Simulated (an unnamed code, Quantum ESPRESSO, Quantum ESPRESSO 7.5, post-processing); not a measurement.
**vacuum gap of 4.5 Å between two Al(100) faces: convergence of pwcond's basis**

Wanted: accuracy against time for the layer-matching basis. The junction: vacuum gap of 4.5 Å between two Al(100) faces.

Method: plane-wave DFT, PBE, GBRV ultrasoft pseudopotentials (cross-check by the unnamed code with PAW datasets), in Quantum ESPRESSO 7.5.

### Step 1. Set-up

The cell holds 12 atoms: 12 Al. Its edges and angles: a = 2.857 Å, b = 2.857 Å, c = 26.720 Å, α = 90.0°, β = 90.0°, γ = 90.0°. It derives from Al. Regions: left lead, 6 atoms (6 Al); right lead, 6 atoms (6 Al). The structure is stacked along c, and the current runs across the ab planes.

### Step 2. Self-consistent run

One periodic cell holds a stretch of lead, the junction and more lead; the atoms stay as built.

File scf.in:

```
&control
  prefix = 'scf'
  outdir = './out'
  pseudo_dir = './pseudo'
  calculation = 'scf'
  tprnfor = .true.
/
&system
  ibrav = 0
  nat = 12
  ntyp = 1
  ecutwfc = 40
  ecutrho = 200
  occupations = 'smearing'
  smearing = 'mv'
  degauss = 0.01
/
&electrons
  conv_thr = 1e-07
  mixing_beta = 0.25
  electron_maxstep = 120
  mixing_mode = 'local-TF'
/
ATOMIC_SPECIES
  Al  26.9815  al_pbe_v1.uspp.F.UPF
CELL_PARAMETERS angstrom
  2.85671139599365 0.00000000000000 0.00000000000000
  0.00000000000000 2.85671139599365 0.00000000000000
  0.00000000000000 0.00000000000000 26.72000000000000
ATOMIC_POSITIONS crystal
  Al  0.000000000000 0.000000000000 0.000000000000
  Al  0.500000000000 0.500000000000 0.075598802395
  Al  0.000000000000 0.000000000000 0.151197604790
  Al  0.500000000000 0.500000000000 0.226796407186
  Al  0.000000000000 0.000000000000 0.302395209581
  Al  0.500000000000 0.500000000000 0.377994011976
  Al  0.000000000000 0.000000000000 0.546407185629
  Al  0.500000000000 0.500000000000 0.622005988024
  Al  0.000000000000 0.000000000000 0.697604790419
  Al  0.500000000000 0.500000000000 0.773203592814
  Al  0.000000000000 0.000000000000 0.848802395210
  Al  0.500000000000 0.500000000000 0.924401197605
K_POINTS automatic
  8 8 1 0 0 0
```

Command:

```
$ OMP_NUM_THREADS=1 mpirun -n 4 pw.x -nk 4 -in scf.in > scf.out
```

The runs that follow: the same in the unnamed code; transmission with pwcond.x: ewind 6 Ry, epsproj 1e-07, nz1 11; the open system: ewind 4 Ry, epsproj 1e-05, nz1 7; transmission with pwcond.x: ewind 4 Ry, epsproj 1e-05, nz1 3; transmission with pwcond.x: ewind 4 Ry, epsproj 1e-05, nz1 1; transmission with pwcond.x: ewind 4 Ry, epsproj 0.001, nz1 7; transmission with pwcond.x: ewind 2 Ry, epsproj 1e-05, nz1 7; transmission with pwcond.x: ewind 1 Ry, epsproj 0.001, nz1 5; the open system: ewind 1 Ry, epsproj 1e-05, nz1 7; the open system: ewind 0.5 Ry, epsproj 0.01, nz1 3; all levels side by side. Settings of the main run: cutoff 40 Ry, smearing, Marzari-Vanderbilt smearing, smearing width 0.01 Ry, SCF threshold 1.00e-7 Ry, gbrv-pbe-1.5 potentials, 8×8×1 k-mesh, mpi ranks 4, pools 4, omp threads 1.

**Question.** What will these runs give for the transmission at the Fermi level, largest basis?

The largest basis gives T = 0.0618 at the Fermi level; ewind 0.5, epsproj 0.01, nz1 3 keeps the r.m.s. error of the curve under 2 % of that value at the least cost among the runs without a fault. The farthest setting is ewind 0.5, epsproj 0.01, nz1 3, 8.9e-4 away in r.m.s. transmission. The geometry is as built and the leads are short. Times come from a shared host.

```
transmission at the Fermi level, largest basis : 0.0618
transmission at the Fermi level by unnamed     : 0.0664
```

Wall times in the study that this comes from, which may hold more runs than are used here (PBE, Al, 12 atoms), on shared hosts:

| program | run | k-mesh | cutoff | hardware | runs | wall time |
| --- | --- | --- | --- | --- | --- | --- |
| unnamed code | SCF and transmission | 8×8×1 | 420 eV | 4 threads of Arm Neoverse V1 | 1 | 6.2 s |

Each time is that of one step. Some steps read the files of earlier runs, which need not all be listed here.

[Logs are printed without paths, hosts, clocks, repeated set-up lines and the standing remarks that a program may print on its own settings, such as how far it seeks lower states.]

[Hosts, paths, dates, database ids (printed as entryN), source tags and the programs' standing remarks are cut or masked in the printed files.]

[Maps of the electrostatic potential energy from the unnamed code leave out the sawtooth potential of an applied field or a dipole correction, so their vacuum need not be flat; planar profiles and work functions include it.]
